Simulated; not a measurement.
# O on Ni(100): change of the work function, part 4 of 5

How does O on the hollow site change the work function of Ni(100) as the layer fills?

Plane-wave DFT, PBE, built-in PAW (the session's first sound run).

So far, work function, upper face (eV): step 2 (the clean slab) 4.88; step 3 (17 atoms, coverage 0.25 ML, cell 2x2) 5.20; step 4 (18 atoms, coverage 0.5 ML, cell 2x2) 5.37; step 5 (5 atoms, coverage 1 ML, cell 1x1) 5.76.

## (7) The 0.25 ML cell at another level of theory, cutoff 420 eV, functional PBEsol

This step: plane-wave DFT, PBEsol, built-in PAW.

System of this step: Ni16O (O/Ni(100)). The cell holds 17 atoms: 16 Ni and 1 O. Its edges and angles: a = 4.978 Å, b = 4.978 Å, c = 23.951 Å, α = 90.0°, β = 90.0°, γ = 90.0°. Vacuum lies along c.

The geometry is kept and the functional is PBEsol.

input.yaml

```yaml
crystal:
  lattice:
    - [4.9780317396, 0.0, 0.0]
    - [0.0, 4.9780317396, 0.0]
    - [0.0, 0.0, 23.9514428134]
  atoms:
    - { symbol: Ni, position: [0.25, 0.25, 0.3757602442], spin: 0.7 }
    - { symbol: Ni, position: [0.0, 0.0, 0.4492422475], spin: 0.7 }
    - { symbol: Ni, position: [0.25, 0.25, 0.5200340176], spin: 0.7 }
    - { symbol: Ni, position: [0.0010122871, 0.0010122871, 0.5967524483], spin: 0.7 }
    - { symbol: Ni, position: [0.25, 0.75, 0.3757602442], spin: 0.7 }
    - { symbol: Ni, position: [0.0, 0.5, 0.4492422475], spin: 0.7 }
    - { symbol: Ni, position: [0.25, 0.75, 0.5232475759], spin: 0.7 }
    - { symbol: Ni, position: [0.0010122871, 0.4989877129, 0.5967524483], spin: 0.7 }
    - { symbol: Ni, position: [0.75, 0.25, 0.3757602442], spin: 0.7 }
    - { symbol: Ni, position: [0.5, 0.0, 0.4492422475], spin: 0.7 }
    - { symbol: Ni, position: [0.75, 0.25, 0.5232475759], spin: 0.7 }
    - { symbol: Ni, position: [0.4989877129, 0.0010122871, 0.5967524483], spin: 0.7 }
    - { symbol: Ni, position: [0.75, 0.75, 0.3757602442], spin: 0.7 }
    - { symbol: Ni, position: [0.5, 0.5, 0.4492422475], spin: 0.7 }
    - { symbol: Ni, position: [0.75, 0.75, 0.5256443232], spin: 0.7 }
    - { symbol: Ni, position: [0.4989877129, 0.4989877129, 0.5967524483], spin: 0.7 }
    - { symbol: O, position: [0.25, 0.25, 0.6320338619] }
magnetization:
  spin_polarized: true
kpoints:
  mp_grid: { grid: [6, 6, 1] }
hamiltonian:
  xc: pbesol
scf:
  occupations: { method: fermi_dirac, width: 0.1 }
  convergence: { dr2_threshold: 1.0e-08 }
efield:
  axis: 3
  dipole_correction: true
  ramp_position: 0.97
  ramp_width: 0.06
output:
  write_potential: true
  write_density: true
  volumetric_format: npy
```

On the command line:

```console
$ dft run input.yaml --threads 4 --pin off --max-ram 12288MiB --backend cpu --events-out ev --progress --plain --runs-dir out
```

Numbers of over 12 decimals in the logs are rounded to 6 here.

What it wrote:

```text
[...]
Crystal: 17 atoms, lattice volume = 593.536 Å³
Basis set: ecut = 420 eV, 11629 PW (Γ)
Bands: 184, of which v1, the nominal top of the filled ones, is band 147 counted from 1 (146 counted from 0)
Symmetry: 8 space group operations
k-points: 10 of 36
[...]
Starting moments: Σ|m| = 11.2 μB on 16 of 17 sites
[...]
SCF iter   1: F=—  HF=-93419.913892 eV  |F-HF|=—  |Δ(HF+E_count)|=         —  Δρ=4.25e-2 (↑2.24e-2 ↓4.25e-2)  dr2=1.68e1  dr2_m=3.88e0  M=14.208 μB ∫|m|=14.841 μB  β_m=1.00  ethr=3.10e-3  p=-0.000 e·Å  D=-1.41e-6 V/Å  ΔV_dip=0.00 eV  dr2_dipole=7.44e-2  V_vac-E_F(+/−)=7.12/7.12 eV  ⟨swp⟩=10.9  Hψ=19501  notcnv=0  defer=216
[...]
SCF iter  17: F=-93432.613045 eV  HF=-93432.613045 eV  |F-HF|=2.02e-9  |Δ(HF+E_count)|=  4.37e-11  Δρ=3.13e-7 (↑1.34e-7 ↓3.13e-7)  dr2=1.97e-9  dr2_m=9.09e-11  M=10.856 μB ∫|m|=12.110 μB  ethr=1.00e-12  p=-0.042 e·Å  D=-1.28e-2 V/Å  ΔV_dip=0.31 eV  dr2_dipole=4.25e-10  V_vac-E_F(+/−)=5.31/5.00 eV  ⟨swp⟩=15.7  Hψ=17981  notcnv=0
SCF 1 converged in 17 iterations: F = -93432.613045 eV  dr2 = 1.97e-9
[...]
SCF converged after 17 iterations
Magnetization: 10.8562 μB (152.4281 up, 141.5719 down)
Absolute magnetization: 12.1203 μB (∫|ρ↑−ρ↓|, with the PAW one-centre terms)
[...]
Per-site moments (μB) at R_I (Å): [(0.789439, 1.026719), (0.702904, 1.008100), (0.798285, 1.008100), (0.615160, 0.802698), (0.745185, 1.026719), (0.702904, 1.008100), (0.743751, 1.026883), (0.615160, 0.802698), (0.745185, 1.026719), (0.702904, 1.008100), (0.743751, 1.026883), (0.615160, 0.802698), (0.774003, 1.026719), (0.702904, 1.008100), (0.582526, 1.012385), (0.615160, 0.802698), (0.133222, 0.802698)]
Free energy (F): -93432.613045 eV
[...]
Internal energy: -93431.647487 eV  (E = F + TS)
E sigma→0 (E₀):  -93432.130266 eV
Entropy (-TS):   -0.965558 eV (-56.798 meV/atom)
Fermi energy:    1.849302 eV
Dipole field:    D = -0.012772 V/Å  (p = -0.041894 e·Å, saw-weighted, corrected)
Work function:   Φ+ = 5.3097 eV   Φ− = 5.0037 eV
[...]
--- Band table (eV; the first three rows and the last of 20) ---
  k-point 0 ↑: bands = [... 143 lower, 1.2731, 1.2794, 1.3793, 1.4010, 1.5230, 1.5404, 1.5404, 1.6659, ... 33 higher]
  k-point 1 ↑: bands = [... 143 lower, 1.2258, 1.2322, 1.2641, 1.2998, 1.3945, 1.4087, 1.5336, 1.6543, ... 33 higher]
  k-point 2 ↑: bands = [... 143 lower, 1.1960, 1.2036, 1.2378, 1.2773, 1.2783, 1.3026, 1.3203, 1.4215, ... 33 higher]
  k-point 9 ↓: bands = [... 143 lower, 1.6177, 1.7211, 1.8499, 1.8499, 2.0700, 2.0935, 2.1407, 2.1407, ... 33 higher]
```

The job ended after 2.8 min (4 threads of Arm Neoverse V1, shared host; peak memory 3.5 GiB; 11 min of CPU time).

In the SCF lines HF is the Harris–Foulkes energy and dr2 the Hartree energy of the density residual, in eV; the loop may stop once dr2 is under the threshold and the program's other checks hold. Hψ counts applications of the Hamiltonian.

This step gave:

```yaml
energy_at_zero_smearing: -93432.1303 eV
total_moment: 10.86 μB
work_function_upper_face: 5.310 eV
work_function_lower_face: 5.004 eV
dipole_along_the_normal: -0.04189 e·Å
step_between_the_vacuum_levels: 0.3059 eV
```

The work function comes to 5.31 eV, +0.11 eV from the first level.

## (8) The 0.25 ML cell at another level of theory, cutoff 500 eV, functional r2SCAN

This step: plane-wave DFT, r2SCAN, built-in PAW.

The geometry is kept and the functional is r2SCAN; other changes against the main runs: cutoff 420 → 500.

input.yaml: that of step 7 with these lines changed.

```diff
@@ -28,3 +28,3 @@
 hamiltonian:
-  xc: pbesol
+  xc: r2scan
 scf:
```

What it wrote:

```text
[...]
Crystal: 17 atoms, lattice volume = 593.536 Å³
Basis set: ecut = 500 eV, 15059 PW (Γ), exchange–correlation on 160×160×720 points (64 copies of the dense FFT grid, shifted against one another)
Bands: 184, of which v1, the nominal top of the filled ones, is band 147 counted from 1 (146 counted from 0)
Symmetry: 8 space group operations
k-points: 10 of 36
[...]
Starting moments: Σ|m| = 11.2 μB on 16 of 17 sites
[...]
SCF iter   1: F=—  HF=-94067.571848 eV  |F-HF|=—  |Δ(HF+E_count)|=         —  Δρ=2.74e-2 (↑2.53e-2 ↓2.74e-2)  dr2=1.44e1  dr2_τ=1.55e-1  dr2_m=2.37e0  M=13.117 μB ∫|m|=13.851 μB  β_m=1.00  ethr=3.10e-3  p=0.000 e·Å  D=9.96e-8 V/Å  ΔV_dip=-0.00 eV  dr2_dipole=1.40e-1  V_vac-E_F(+/−)=7.51/7.51 eV  ⟨swp⟩=10.2  Hψ=19184  notcnv=0  defer=224
[...]
SCF iter  37: F=-94085.795516 eV  HF=-94085.795516 eV  |F-HF|=5.43e-9  |Δ(HF+E_count)|=  1.89e-10  Δρ=5.13e-7 (↑9.62e-8 ↓5.13e-7)  dr2=5.33e-9  dr2_τ=4.07e-12  dr2_m=2.57e-10  M=12.862 μB ∫|m|=15.591 μB  ethr=1.00e-12  p=-0.040 e·Å  D=-1.21e-2 V/Å  ΔV_dip=0.29 eV  dr2_dipole=7.78e-10  V_vac-E_F(+/−)=5.20/4.91 eV  ⟨swp⟩=6.5  Hψ=10368  notcnv=0
SCF 1 converged in 37 iterations: F = -94085.795516 eV  dr2 = 5.33e-9
[...]
this state was not tested for a lower state beside it, because the mixer in use, unlike msr1, does not test its closes by its own steps (another_mixer; see scf.mixing.algorithm and scf.lower_state_search)
SCF converged after 37 iterations
an eigenvalue changed by more than its tolerance at an iteration that met the thresholds in force, so the SCF went on 2 times, its first undamped step at iteration 34: the last check found none over its tolerance
Magnetization: 12.8618 μB (153.4309 up, 140.5691 down)
Absolute magnetization: 15.6074 μB (∫|ρ↑−ρ↓|, with the PAW one-centre terms)
[...]
Per-site moments (μB) at R_I (Å): [(0.893616, 1.026719), (0.841194, 1.008100), (0.900508, 1.008100), (0.869670, 0.802698), (0.873381, 1.026719), (0.841194, 1.008100), (0.913221, 1.026883), (0.869670, 0.802698), (0.873381, 1.026719), (0.841194, 1.008100), (0.913221, 1.026883), (0.869670, 0.802698), (0.888666, 1.026719), (0.841194, 1.008100), (0.698530, 1.012385), (0.869670, 0.802698), (0.166851, 0.802698)]
Free energy (F): -94085.795516 eV
[...]
Internal energy: -94085.096375 eV  (E = F + TS)
E sigma→0 (E₀):  -94085.445945 eV
Entropy (-TS):   -0.699140 eV (-41.126 meV/atom)
Fermi energy:    1.951147 eV
Dipole field:    D = -0.012096 V/Å  (p = -0.039677 e·Å, saw-weighted, corrected)
Work function:   Φ+ = 5.2007 eV   Φ− = 4.9110 eV
[...]
--- Band table (eV; the first three rows and the last of 20) ---
  k-point 0 ↑: bands = [... 143 lower, 0.9170, 0.9629, 0.9739, 0.9773, 1.0601, 1.1660, 1.1660, 1.3650, ... 33 higher]
  k-point 1 ↑: bands = [... 143 lower, 0.8582, 0.8932, 0.8965, 0.9083, 0.9477, 1.0421, 1.2300, 1.3132, ... 33 higher]
  k-point 2 ↑: bands = [... 143 lower, 0.8295, 0.8315, 0.8368, 0.8606, 0.8983, 0.9308, 1.0148, 1.1325, ... 33 higher]
  k-point 9 ↓: bands = [... 143 lower, 1.7820, 1.9288, 2.0388, 2.0388, 2.3500, 2.4086, 2.4250, 2.4250, ... 33 higher]
```

Run time: 11 min. Hardware: 4 threads; peak memory 5.2 GiB; 42 min of CPU time.

This step gave:

```yaml
energy_at_zero_smearing: -94085.4459 eV
total_moment: 12.86 μB
work_function_upper_face: 5.201 eV
work_function_lower_face: 4.911 eV
dipole_along_the_normal: -0.03968 e·Å
step_between_the_vacuum_levels: 0.2897 eV
```

Site moment by atom:

```csv
atom,site moment (μB)
Ni1,0.894
Ni2,0.841
Ni3,0.901
Ni4,0.870
Ni5,0.873
Ni6,0.841
Ni7,0.913
Ni8,0.870
Ni9,0.873
Ni10,0.841
Ni11,0.913
Ni12,0.870
Ni13,0.889
Ni14,0.841
Ni15,0.699
Ni16,0.870
O17,0.167
```

The work function comes to 5.20 eV, +0.00 eV from the first level.

## (9) The 0.25 ML cell at another level of theory, cutoff 420 eV, functional RPBE

This step: plane-wave DFT, RPBE, built-in PAW.

The geometry is kept and the functional is RPBE.

input.yaml: that of step 8 with these lines changed.

```diff
@@ -28,3 +28,3 @@
 hamiltonian:
-  xc: r2scan
+  xc: rpbe
 scf:
```

What it wrote:

```text
[...]
Crystal: 17 atoms, lattice volume = 593.536 Å³
Basis set: ecut = 420 eV, 11629 PW (Γ)
Bands: 184, of which v1, the nominal top of the filled ones, is band 147 counted from 1 (146 counted from 0)
Symmetry: 8 space group operations
k-points: 10 of 36
[...]
k-point 1 ↑: bands = [... 143 lower, 1.4965, 1.4965, 1.5290, 1.5598, 1.6481, 1.6734, 1.8084, 1.9363, ... 33 higher]
  k-point 2 ↑: bands = [... 143 lower, 1.4627, 1.4691, 1.5002, 1.5379, 1.5480, 1.5622, 1.5896, 1.6941, ... 33 higher]
  k-point 9 ↓: bands = [... 143 lower, 1.9439, 2.0012, 2.1603, 2.1603, 2.3941, 2.4225, 2.4670, 2.4670, ... 33 higher]
[key lines of the parts left out:]
SCF converged after 17 iterations
Magnetization: 11.0555 μB (152.5277 up, 141.4723 down)
Free energy (F): -94079.242110 eV
Fermi energy:    2.152586 eV
Dipole field:    D = -0.012406 V/Å  (p = -0.040692 e·Å, saw-weighted, corrected)
Work function:   Φ+ = 5.0152 eV   Φ− = 4.7180 eV
```

Wall time 2.8 min (4 threads); peak memory 3.5 GiB; 11 min of CPU time.

The work function comes to 5.02 eV, -0.18 eV from the first level.

## (10) Comparing the runs

Times are for 4 threads of Arm Neoverse V1, shared host. Results by setting:

```csv
no.,functional,"work function, upper face (eV)",dipole along the normal (e·Å),time,memory (GiB)
1,pbesol,5.310,-0.04189,2.8 min,3.5
2,r2scan,5.201,-0.03968,11 min,5.2
3,rpbe,5.015,-0.04069,2.8 min,3.5
```

## (11) A changed input: basis.ecutrho_ratio = 12 and scf.algorithm = "direct_min"

This step: plane-wave DFT, PBE, built-in PAW.

System of this step: Ni4O (O/Ni(100)). The cell holds 5 atoms: 4 Ni and 1 O. Cell: a = 2.489 Å, b = 2.489 Å, c = 23.951 Å, α = 90.0°, β = 90.0°, γ = 90.0°. Vacuum lies along c.

A run with a changed input: it repeats the earlier run at 1 ML with basis.ecutrho_ratio to 12 and scf.algorithm to direct_min.

input.yaml

```yaml
crystal:
  lattice:
    - [2.4890158698, 0.0, 0.0]
    - [0.0, 2.4890158698, 0.0]
    - [0.0, 0.0, 23.9514428134]
  atoms:
    - { symbol: Ni, position: [0.5, 0.5, 0.3757602442], spin: 0.76 }
    - { symbol: Ni, position: [0.0, 0.0, 0.4492422475], spin: 0.69 }
    - { symbol: Ni, position: [0.5, 0.5, 0.5236489954], spin: 0.7 }
    - { symbol: Ni, position: [0.0, 0.0, 0.5943534057], spin: 0.76 }
    - { symbol: O, position: [0.5, 0.5, 0.6242397558] }
magnetization:
  spin_polarized: true
kpoints:
  mp_grid: { grid: [12, 12, 1] }
hamiltonian:
  xc: pbe
scf:
  occupations: { method: fermi_dirac, width: 0.1 }
  convergence: { dr2_threshold: 1.0e-08 }
  algorithm: direct_min
efield:
  axis: 3
  dipole_correction: true
  ramp_position: 0.97
  ramp_width: 0.06
relax:
  f_tol: 0.02
  max_steps: 60
  constraints: [{ sites: [0, 1] }]
output:
  bader: true
  write_potential: true
  write_density: true
  volumetric_format: npy
basis:
  ecutrho_ratio: 12
```

What it wrote:

```text
[...]
Crystal: 5 atoms, lattice volume = 148.384 Å³
Basis set: ecut = 420 eV, 2857 PW (Γ), exchange–correlation on 60×60×576 points (8 copies of the dense FFT grid, shifted against one another)
Bands: 49, of which v1, the nominal top of the filled ones, is band 39 counted from 1 (38 counted from 0)
Symmetry: 8 space group operations
k-points: 28 of 144
[...]
Starting moments: Σ|m| = 2.91 μB on 4 of 5 sites
[...]
SCF iter  18: F=-23923.095245 eV  HF=-23923.095245 eV  |F-HF|=7.60e-10  |Δ(HF+E_count)|=  4.37e-11  Δρ=5.93e-7 (↑3.02e-7 ↓5.93e-7)  dr2=6.91e-10  dr2_m=9.90e-11  M=2.194 μB ∫|m|=2.450 μB  ethr=2.51e-12 (applied; sched 1.00e-12)  p=-0.032 e·Å  D=-3.95e-2 V/Å  ΔV_dip=0.95 eV  dr2_dipole=3.70e-11  V_vac-E_F(+/−)=5.85/4.90 eV  ⟨swp⟩=3.3  Hψ=5841  notcnv=0
SCF 1 converged in 18 iterations: F = -23923.095245 eV  dr2 = 6.91e-10
  Residual-converged pass: ⟨swp⟩=6.1  Hψ=11984  notcnv=0  max |occ|·‖R‖ = 9.6e-9 eV (tolerance 1.0e-8 eV)  dr2=7.09e-10  dr2_m=1.01e-10  dr2_onsite=1.90e-10  max |Δocc| = 1.8e-9
[...]
relax step   1: F+E_penalty+E_count = -23923.09524537 eV  Δ(F+E_penalty+E_count) = +0.000e0 eV  max|allowed force component| = 1.564e0 eV/Å  Δτ_max = 0.0000 Å  (18 SCF iters, accepted)
[...]
SCF iter  10: F=-23923.188553 eV  HF=-23923.188553 eV  |F-HF|=8.44e-10  |Δ(HF+E_count)|=  9.68e-10  Δρ=1.18e-6 (↑1.18e-6 ↓9.71e-7)  dr2=1.00e-9  dr2_m=1.42e-9  M=2.206 μB ∫|m|=2.466 μB  ethr=3.79e-12 (applied; sched 1.00e-12)  p=-0.034 e·Å  D=-4.09e-2 V/Å  ΔV_dip=0.98 eV  dr2_dipole=9.57e-11  V_vac-E_F(+/−)=5.88/4.90 eV  ⟨swp⟩=4.2  Hψ=8989  notcnv=0
SCF 2 converged in 10 iterations: F = -23923.188553 eV  dr2 = 1.00e-9
[...]
relax step   2: F+E_penalty+E_count = -23923.18855338 eV  Δ(F+E_penalty+E_count) = -9.331e-2 eV  max|allowed force component| = 1.108e0 eV/Å  Δτ_max = 0.0671 Å  (10 SCF iters, accepted)
SCF iter   1: F=—  HF=-23923.211557 eV  |F-HF|=—  |Δ(HF+E_count)|=         —  Δρ=1.94e-2 (↑1.94e-2 ↓1.46e-2)  dr2=3.28e-1  dr2_m=2.26e-1  M=2.175 μB ∫|m|=2.443 μB  β_m=1.00  ethr=2.63e-3  p=-0.034 e·Å  D=-4.09e-2 V/Å  ΔV_dip=0.98 eV  dr2_dipole=4.91e-3  V_vac-E_F(+/−)=5.84/4.86 eV  ⟨swp⟩=4.7  Hψ=7832  notcnv=0
[...]
SCF iter  10: F=-23923.307605 eV  HF=-23923.307605 eV  |F-HF|=2.55e-9  |Δ(HF+E_count)|=   1.61e-9  Δρ=1.29e-6 (↑1.20e-6 ↓1.29e-6)  dr2=2.48e-9  dr2_m=1.18e-9  M=2.213 μB ∫|m|=2.473 μB  ethr=4.43e-12 (applied; sched 3.17e-12)  p=-0.028 e·Å  D=-3.45e-2 V/Å  ΔV_dip=0.83 eV  dr2_dipole=4.20e-15  V_vac-E_F(+/−)=5.71/4.89 eV  ⟨swp⟩=5.0  Hψ=10387  notcnv=0
SCF 3 converged in 10 iterations: F = -23923.307605 eV  dr2 = 2.48e-9
[...]
relax step   3: F+E_penalty+E_count = -23923.30760506 eV  Δ(F+E_penalty+E_count) = -1.191e-1 eV  max|allowed force component| = 1.173e-1 eV/Å  Δτ_max = 0.2000 Å  (10 SCF iters, accepted)
[...]
relax step   4: F+E_penalty+E_count = -23923.30558352 eV  Δ(F+E_penalty+E_count) = +2.022e-3 eV  max|allowed force component| = 1.726e-1 eV/Å  Δτ_max = 0.1204 Å  (10 SCF iters, rejected (line search))
SCF iter   1: F=—  HF=-23923.304490 eV  |F-HF|=—  |Δ(HF+E_count)|=         —  Δρ=5.91e-3 (↑5.91e-3 ↓4.48e-3)  dr2=2.91e-2  dr2_m=1.66e-2  M=2.222 μB ∫|m|=2.483 μB  β_m=1.00  ethr=3.50e-4  p=-0.033 e·Å  D=-4.03e-2 V/Å  ΔV_dip=0.96 eV  dr2_dipole=1.02e-4  V_vac-E_F(+/−)=5.85/4.88 eV  ⟨swp⟩=5.2  Hψ=7956  notcnv=0  defer=4
[...]
SCF iter  11: F=-23923.310362 eV  HF=-23923.310362 eV  |F-HF|=7.28e-12  |Δ(HF+E_count)|=  1.09e-11  Δρ=2.01e-7 (↑2.01e-7 ↓1.80e-7)  dr2=1.15e-10  dr2_m=1.72e-11  M=2.208 μB ∫|m|=2.470 μB  ethr=3.25e-12 (applied; sched 1.00e-12)  p=-0.030 e·Å  D=-3.65e-2 V/Å  ΔV_dip=0.87 eV  dr2_dipole=1.81e-12  V_vac-E_F(+/−)=5.76/4.89 eV  ⟨swp⟩=4.0  Hψ=7662  notcnv=0
SCF 5 converged in 11 iterations: F = -23923.310362 eV  dr2 = 1.15e-10
[...]
relax step   5: F+E_penalty+E_count = -23923.31036160 eV  Δ(F+E_penalty+E_count) = -2.757e-3 eV  max|allowed force component| = 8.714e-3 eV/Å  Δτ_max = 0.0482 Å  (11 SCF iters, accepted)
[...]
the search or the solves at the SCF's close seem to have found levels that the self-consistency loop had missed (the run counts 1). By its estimate they hold under 1e-12 electrons; where the run keeps them, the occupations were computed again with them
[...]
SCF converged after 11 iterations
Magnetization: 2.2081 μB (40.1041 up, 37.8959 down)
Absolute magnetization: 2.4720 μB (∫|ρ↑−ρ↓|, with the PAW one-centre terms)
[...]
Per-site moments (μB) at R_I (Å): [(0.775821, 1.026719), (0.707705, 1.019536), (0.685742, 1.019536), (0.118934, 0.776108), (0.026177, 0.776108)]
Free energy (F): -23923.310362 eV
[...]
Internal energy: -23923.075076 eV  (E = F + TS)
E sigma→0 (E₀):  -23923.192719 eV
Entropy (-TS):   -0.235285 eV (-47.057 meV/atom)
Fermi energy:    2.284093 eV
Dipole field:    D = -0.036523 V/Å  (p = -0.029950 e·Å, saw-weighted, corrected)
Work function:   Φ+ = 5.7608 eV   Φ− = 4.8860 eV
[...]
--- Forces (eV/Å), atoms counted from 1 ---
  atom   1  Ni    -0.00000000     0.00000000     0.29898835
  atom   2  Ni     0.00000000     0.00000000    -0.31314031
  atom   3  Ni     0.00000000     0.00000000     0.00338441
  atom   4  Ni     0.00000000     0.00000000     0.00205443
  atom   5  O      0.00000000     0.00000000     0.00871396
  max |Σ_I F_I| component: 8.47e-7 eV/Å
--- Band table (eV; the first three rows and the last of 56) ---
  k-point 0 ↑: bands = [... 35 lower, 1.1113, 1.5554, 1.5554, 1.5630, 1.7174, 2.0256, 2.0256, 2.6342, ... 6 higher]
  k-point 1 ↑: bands = [... 35 lower, 1.1934, 1.3666, 1.4278, 1.6360, 1.7005, 1.9335, 2.1444, 2.7771, ... 6 higher]
  k-point 2 ↑: bands = [... 35 lower, 1.2544, 1.3008, 1.3581, 1.5599, 1.7297, 1.9247, 2.4874, 3.0521, ... 6 higher]
  k-point 27 ↓: bands = [... 35 lower, 2.3229, 2.6171, 2.8821, 2.9626, 2.9849, 6.2033, 6.2033, 9.3435, ... 6 higher]
--- Relaxed structure (5 steps of the walk, 4 accepted, 0 SCFs on fresh bases) ---
  F+E_penalty+E_count = -23923.31036160 eV   max|allowed force component| = 8.714e-3 eV/Å
  atoms:
    - { symbol: Ni, position: [0.5, 0.5, 0.3757602442] }
    - { symbol: Ni, position: [0.0, 0.0, 0.4492422475] }
    - { symbol: Ni, position: [0.5, 0.5, 0.521692] }
    - { symbol: Ni, position: [0, 0.0, 0.607009] }
    - { symbol: O, position: [0.5, 0.5, 0.634777] }
--- Bader charges: 5 sites ---
  site symbol  charge [e]  shift [e]    m [muB]
     0     Ni     -0.0165     0.0001     0.7424
     1     Ni      0.0274     0.0001     0.6697
     2     Ni      0.0213     0.0000     0.6569
     3     Ni      0.8225     0.0094     0.1123
     4      O     -0.8547     0.0094     0.0268
  estimated error of the sums over rays = 3.1e-4 e
```

Elapsed: 6.6 min, on 4 threads; peak memory 1.4 GiB.

Step by step:

```csv
step,energy less that of the first step (eV),largest force component (eV/Å)
1,0.0000,1.5643
2,-0.0933,1.1081
3,-0.2124,0.1173
4,-0.2103,0.1726
5,-0.2151,0.0087
```

Relaxation step 4 was tried and not accepted.

The run keeps the 8 symmetry operations that it works with, so distortions that break them were not tested.

The atoms that moved most (Å):

```csv
atom,dx,dy,dz,length
Ni4,0.000,0.000,0.303,0.303
O5,0.000,0.000,0.252,0.252
Ni3,0.000,0.000,-0.047,0.047
```

The relaxed structure:

```cif
data_structure
_symmetry_space_group_name_H-M 'P 1'
_symmetry_Int_Tables_number 1
_cell_length_a 2.4890
_cell_length_b 2.4890
_cell_length_c 23.9514
_cell_angle_alpha 90.000
_cell_angle_beta 90.000
_cell_angle_gamma 90.000
_cell_volume 148.38
loop_
_atom_site_label
_atom_site_type_symbol
_atom_site_fract_x
_atom_site_fract_y
_atom_site_fract_z
_atom_site_occupancy
Ni1 Ni 0.50000 0.50000 0.37576 1
Ni2 Ni 0.00000 0.00000 0.44924 1
Ni3 Ni 0.50000 0.50000 0.52169 1
Ni4 Ni 0.00000 0.00000 0.60701 1
O5 O 0.50000 0.50000 0.63478 1
```

This step gave:

```
energy at zero smearing        : -23923.1927 eV
total moment                   : 2.208 μB
site moments                   : 0.7758, 0.7077, 0.6857, 0.1189, 0.02618 μB
work function, upper face      : 5.761 eV
work function, lower face      : 4.886 eV
dipole along the normal        : -0.02995 e·Å
step between the vacuum levels : 0.8748 eV
```

Site moment by atom:

```csv
atom,site moment (μB)
Ni1,0.776
Ni2,0.708
Ni3,0.686
Ni4,0.119
O5,0.026
```

```csv
quantity,this run,earlier run,difference
"work function, upper face (eV)",5.761,5.761,-1.4e-4
"work function, lower face (eV)",4.886,4.886,1.2e-4
dipole along the normal (e·Å),-0.02995,-0.02996,7.5e-6
total moment (μB),2.208,2.208,-4.5e-6
```

Nothing in the table moves by 0.01 in its unit (for the dipole 0.5 % and 5e-5 e·Å). The run took 59 SCF cycles against 76.

First to last step the energy falls by 0.215 eV; the largest move, 0.30 Å, is that of Ni4.

(Part 4 of 5 ends here.)

[Logs are printed without paths, hosts, clocks, repeated set-up lines and the standing remarks that a program may print on its own settings, such as how far it seeks lower states.]

[Hosts, paths, dates, database ids (printed as entryN), source tags and the programs' standing remarks are cut or masked in the printed files.]

[Maps of the electrostatic potential energy from the program leave out the sawtooth potential of an applied field or a dipole correction, so their vacuum need not be flat; planar profiles and work functions include it.]
